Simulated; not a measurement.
Records of electronic-structure calculations.

```
! title: How Rh(110) screens a field
! method: plane-wave DFT, r2SCAN, built-in PAW (and 1 further level or step)
! program: unnamed code
! settings of one run: cutoff 500 eV, 14×18×1 k-mesh, Fermi-Dirac occupations, smearing width 0.1 eV, metal Rh, face 110, 5 layers
! cost: 10 runs, 13 min in all on 4 threads of Arm Neoverse V1, shared host (the runs of this entry)
! notes: The program’s warnings: xc potential rough in thin density. The atoms are held at bulk positions with the tabulated experimental lattice constant.
! work function: 4.54 eV
! image plane, upper face: 1.64 Å
! induced electrons on the upper face over ε₀E: -0.983
! equivalent conductor thickness p/(ε₀AE): 8.50 Å
CELL_PARAMETERS angstrom
3.80000 0.00000 0.00000
0.00000 2.68701 0.00000
0.00000 0.00000 23.37401
ATOMIC_POSITIONS crystal
Rh 0.00000 0.00000 0.38504
Rh 0.50000 0.50000 0.44252
Rh 0.00000 0.00000 0.50000
Rh 0.50000 0.50000 0.55748
Rh 0.00000 0.00000 0.61496
```

[Logs are printed without paths, hosts, clocks, repeated set-up lines and the standing remarks that a program may print on its own settings, such as how far it seeks lower states.]

[Hosts, paths, dates, database ids (printed as entryN), source tags and the programs' standing remarks are cut or masked in the printed files.]

[Maps of the electrostatic potential energy from the program leave out the sawtooth potential of an applied field or a dipole correction, so their vacuum need not be flat; planar profiles and work functions include it.]
